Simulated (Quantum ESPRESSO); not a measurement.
# Band extrema and thermoelectric coefficients of Cu3TeF (invented, antiperovskite type), part 4 of 7

Aim: where do the bands of Cu3TeF (invented, antiperovskite type) have their extrema, how heavy are electrons and holes, and what Seebeck coefficient follows?

Quantum ESPRESSO 7.5; DFT PBEsol, scalar-relativistic, plane waves, GBRV ultrasoft pseudopotentials.

So far, gap on the ground-state mesh (eV): step 3 (relaxing the structure) 1.90. The relaxed cell has a = 4.801 Å (conventional setting).

## (5) Band mesh and path

A mesh of 10×10×10 points at fixed density shows where the extrema lie and feeds the interpolation.

The input, nscf.in:

```
 &control
  verbosity = 'high'
    calculation='nscf',
    prefix='x',
    outdir='./tmp',
    pseudo_dir='./pseudo',
 /
 &system
  nbnd = 46
    ibrav=0,
    nat=5,
    ntyp=3,
    ecutwfc=45.0,
    ecutrho=270.0,
    occupations='smearing',
    smearing='mv',
    degauss=0.02,
 /
 &electrons
  diago_full_acc = .true.
  diago_thr_init = 1.0d-9
    conv_thr=1.0d-12,
    mixing_beta=0.7,
    electron_maxstep=100,
 /
ATOMIC_SPECIES
 F      18.9984  F.upf
 Te    127.6000  Te.upf
 Cu     63.5460  Cu.upf
CELL_PARAMETERS angstrom
     4.801431268    0.000000000    0.000000000
     0.000000000    4.801431268    0.000000000
     0.000000000    0.000000000    4.801431268
ATOMIC_POSITIONS crystal
 F      0.000000000   0.000000000   0.000000000
 Te     0.500000000   0.500000000   0.500000000
 Cu     0.500000000   0.500000000   0.000000000
 Cu     0.500000000   0.000000000   0.500000000
 Cu     0.000000000   0.500000000   0.500000000
K_POINTS automatic
 10 10 10 0 0 0
```

On the command line:

```sh
$ OMP_NUM_THREADS=1 mpirun -n 4 pw.x -nk 4 -in nscf.in > nscf.out
```

Log:

```text
[banner, memory and clock lines left out]
Program PWSCF v.7.5

     Atomic positions and unit cell read from directory:
     ./tmp/x.save/

     Message from routine setup:
     using ibrav=0 with symmetry is DISCOURAGED, use correct ibrav instead

     G-vector sticks info

     bravais-lattice index     =            0
     lattice parameter (alat)  =       9.0734  a.u.
     unit-cell volume          =     746.9796 (a.u.)^3
     number of atoms/cell      =            5
     number of atomic types    =            3
     number of electrons       =        70.00
     number of Kohn-Sham states=           46
     kinetic-energy cutoff     =      45.0000  Ry
     charge density cutoff     =     270.0000  Ry
     Exchange-correlation= SLA  PW   PSX  PSC
                           (   1   4  10   8   0   0   0)

     celldm(1)=   9.073390  celldm(2)=   0.000000  celldm(3)=   0.000000
     celldm(4)=   0.000000  celldm(5)=   0.000000  celldm(6)=   0.000000

     crystal axes: (cart. coord. in units of alat)
               a(1) = (   1.000000   0.000000   0.000000 )
               a(2) = (   0.000000   1.000000   0.000000 )
               a(3) = (   0.000000   0.000000   1.000000 )

     reciprocal axes: (cart. coord. in units 2 pi/alat)
               b(1) = (  1.000000  0.000000  0.000000 )
               b(2) = (  0.000000  1.000000  0.000000 )
               b(3) = (  0.000000  0.000000  1.000000 )

     PseudoPot. # 1 for F  read from file:
     ./pseudo/F.upf
     Pseudo is Ultrasoft, Zval =  7.0
     Using radial grid of  799 points,  4 beta functions with:
                l(1) =   0
                l(2) =   0
                l(3) =   1
                l(4) =   1
     Q(r) pseudized with  8 coefficients,  rinner =    0.950   0.950   0.950

     PseudoPot. # 2 for Te read from file:
     ./pseudo/Te.upf
     Pseudo is Ultrasoft + core correction, Zval =  6.0
     Using radial grid of  891 points,  5 beta functions with:
                l(1) =   0
                l(2) =   0
                l(3) =   1
                l(4) =   1
                l(5) =   2
     Q(r) pseudized with  6 coefficients,  rinner =    1.800   1.800   1.800
                                                       1.800   1.800

     PseudoPot. # 3 for Cu read from file:
     ./pseudo/Cu.upf
     Pseudo is Ultrasoft + core correction, Zval = 19.0
     Using radial grid of  867 points,  6 beta functions with:
                l(1) =   0
                l(2) =   0
                l(3) =   1
                l(4) =   1
                l(5) =   2
                l(6) =   2
     Q(r) pseudized with  8 coefficients,  rinner =    1.150   1.150   1.150
                                                       1.150   1.150

     atomic species   valence    mass     pseudopotential
     F                 7.00    18.99840     F ( 1.00)
     Te                6.00   127.60000     Te( 1.00)
     Cu               19.00    63.54600     Cu( 1.00)

     48 Sym. Ops., with inversion, found

   Cartesian axes

     site n.     atom                  positions (alat units)
         1        F      tau(   1) = (   0.0000000   0.0000000   0.0000000  )
         2        Te     tau(   2) = (   0.5000000   0.5000000   0.5000000  )
         3        Cu     tau(   3) = (   0.5000000   0.5000000   0.0000000  )
         4        Cu     tau(   4) = (   0.5000000   0.0000000   0.5000000  )
         5        Cu     tau(   5) = (   0.0000000   0.5000000   0.5000000  )

   Crystallographic axes

     site n.     atom                  positions (cryst. coord.)
         1        F      tau(   1) = (  0.0000000  0.0000000  0.0000000  )
         2        Te     tau(   2) = (  0.5000000  0.5000000  0.5000000  )
         3        Cu     tau(   3) = (  0.5000000  0.5000000  0.0000000  )
         4        Cu     tau(   4) = (  0.5000000  0.0000000  0.5000000  )
         5        Cu     tau(   5) = (  0.0000000  0.5000000  0.5000000  )

     number of k points=    56  Marzari-Vanderbilt smearing, width (Ry)=  0.0200
                       cart. coord. in units 2pi/alat
        k(    1) = (   0.0000000   0.0000000   0.0000000), wk =   0.0020000
        k(    2) = (   0.0000000   0.0000000   0.1000000), wk =   0.0120000
        k(    3) = (   0.0000000   0.0000000   0.2000000), wk =   0.0120000
        k(    4) = (   0.0000000   0.0000000   0.3000000), wk =   0.0120000
        k(    5) = (   0.0000000   0.0000000   0.4000000), wk =   0.0120000
        k(    6) = (   0.0000000   0.0000000  -0.5000000), wk =   0.0060000
        [...]

                       cryst. coord.
        k(    1) = (   0.0000000   0.0000000   0.0000000), wk =   0.0020000
        k(    2) = (   0.0000000   0.0000000   0.1000000), wk =   0.0120000
        k(    3) = (   0.0000000   0.0000000   0.2000000), wk =   0.0120000
        k(    4) = (   0.0000000   0.0000000   0.3000000), wk =   0.0120000
        k(    5) = (   0.0000000   0.0000000   0.4000000), wk =   0.0120000
        k(    6) = (   0.0000000   0.0000000  -0.5000000), wk =   0.0060000
        [...]

     Dense  grid:    56019 G-vectors     FFT dimensions: (  48,  48,  48)

     Smooth grid:    30551 G-vectors     FFT dimensions: (  40,  40,  40)

     Dynamical RAM for                 wfc:       2.67 MB

     Dynamical RAM for     wfc (w. buffer):       2.67 MB

     Dynamical RAM for           str. fact:       2.56 MB

     Dynamical RAM for           local pot:       0.00 MB

     Dynamical RAM for          nlocal pot:       4.36 MB

     Dynamical RAM for                qrad:       3.96 MB

     Dynamical RAM for          rho,v,vnew:       5.10 MB

     Dynamical RAM for           G-vectors:       3.44 MB

     Dynamical RAM for          h,s,v(r/c):       0.39 MB

     Dynamical RAM for          <psi|beta>:       0.05 MB

     Dynamical RAM for                 psi:       5.35 MB

     Dynamical RAM for                hpsi:       5.35 MB

     Dynamical RAM for                spsi:       5.35 MB

     Dynamical RAM for      wfcinit/wfcrot:       5.39 MB

     Dynamical RAM for           addusdens:      41.03 MB

     The potential is recalculated from file :
     ./tmp/x.save/charge-density

     Starting wfcs are   47 randomized atomic wfcs

     Band Structure Calculation
     Davidson diagonalization with overlap

     Computing kpt #:     1  of    14 on this pool

     Computing kpt #:     2  of    14 on this pool

     Computing kpt #:     3  of    14 on this pool

     Computing kpt #:     4  of    14 on this pool

     Computing kpt #:     5  of    14 on this pool

     Computing kpt #:     6  of    14 on this pool

     Computing kpt #:     7  of    14 on this pool

     Computing kpt #:     8  of    14 on this pool

     Computing kpt #:     9  of    14 on this pool

     Computing kpt #:    10  of    14 on this pool

     Computing kpt #:    11  of    14 on this pool

     Computing kpt #:    12  of    14 on this pool

     Computing kpt #:    13  of    14 on this pool

     Computing kpt #:    14  of    14 on this pool

     ethr =  1.00E-09,  avg # of iterations = 38.6

     End of band structure calculation

          k = 0.0000 0.0000 0.0000 (  3791 PWs)   bands (ev):

  -106.1259-106.1257-106.1257 -63.9124 -63.9124 -63.9124 -63.6165 -63.6165
   -63.6165 -63.6163 -63.6163 -63.6163 -14.0898  -7.8319   1.4886   1.4886
     1.4886   2.5789   2.5789   2.5789   2.7841   2.7841   2.8285   3.2214
     3.2214   3.4429   3.4429   3.4429   3.5513   3.5513   3.5513   3.7336
     4.2103   4.2103   4.2103   6.5698   6.5698   6.8245  12.4965  12.4965
    12.4965  12.8488  12.8488  12.8488  14.2369  14.2369

          k = 0.0000 0.0000 0.1000 (  3823 PWs)   bands (ev):

  -106.1259-106.1257-106.1257 -63.9125 -63.9125 -63.9124 -63.6165 -63.6165
   -63.6165 -63.6163 -63.6163 -63.6163 -14.0895  -7.8095   1.1248   1.4491
     1.4491   2.5813   2.6227   2.6227   2.7860   2.8325   2.9806   3.2212
     3.2354   3.4428   3.4648   3.4648   3.5443   3.5443   3.5490   3.7256
     4.2144   4.2213   4.2213   6.5872   6.6738   7.0691  12.1399  12.1399
    12.3436  12.5418  12.6675  12.6675  14.2619  14.9219

          k = 0.0000 0.0000 0.2000 (  3823 PWs)   bands (ev):

  -106.1259-106.1257-106.1257 -63.9125 -63.9125 -63.9123 -63.6165 -63.6165
   -63.6165 -63.6163 -63.6163 -63.6163 -14.0889  -7.7492   0.4728   1.3593
     1.3593   2.5879   2.7169   2.7169   2.7905   2.8363   3.1627   3.2754
     3.2797   3.4428   3.4987   3.4987   3.5431   3.5623   3.5623   3.7025
     4.2237   4.2465   4.2465   6.6358   6.7705   7.9309  11.3914  11.3914
    11.9285  12.0006  12.6235  12.6235  14.3318  16.1642

          k = 0.0000 0.0000 0.3000 (  3815 PWs)   bands (ev):

  -106.1258-106.1257-106.1257 -63.9125 -63.9125 -63.9121 -63.6165 -63.6165
   -63.6165 -63.6163 -63.6163 -63.6163 -14.0880  -7.6711  -0.1180   1.2667
     1.2667   2.5962   2.7956   2.8017   2.8017   2.8264   3.2100   3.3335
     3.3716   3.4429   3.4813   3.4813   3.5357   3.6660   3.6709   3.6709
     4.2326   4.2696   4.2696   6.7027   6.8610   9.1780  10.7551  10.7551
    11.3471  11.6930  12.6017  12.6017  14.4282  16.7036

     [... levels at further points cut ...]
          k =-0.5000-0.5000-0.5000 (  3840 PWs)   bands (ev):

  -106.1258-106.1258-106.1258 -63.9146 -63.9107 -63.9107 -63.6171 -63.6171
   -63.6171 -63.6157 -63.6157 -63.6157 -14.0834  -7.0088  -0.7352  -0.7352
    -0.7352   3.0139   3.0139   3.0139   3.1002   3.1002   3.1002   3.2812
     3.6215   3.6215   3.6215   3.6252   3.6252   3.7758   3.7758   3.7758
     4.3850   4.3850   4.3850   7.5226   7.5226   7.5226  12.4748  12.4748
    13.0726  13.0726  13.0726  13.5412  14.9330  17.1864

     the Fermi energy is     5.8398 ev
     (compare with:     5.8302 eV, computed in scf)

     XML data file, pseudopotentials, collected wavefunctions
```

Wall time 31 s (4 MPI ranks of Arm Neoverse V1, shared host); peak memory 0.09 GiB; 2 min of CPU time.

This step gave:

```
gap on the band mesh : 1.901 eV
```

(Continued in part 5 of 7.)

[Launcher and loader lines and one remark on files are left out of these logs.]

[Logs are printed without paths, hosts, clocks, repeated set-up lines and the standing remarks that a program may print on its own settings, such as how far it seeks lower states.]

[Hosts, paths, dates, database ids (printed as entryN), source tags and the programs' standing remarks are cut or masked in the printed files.]
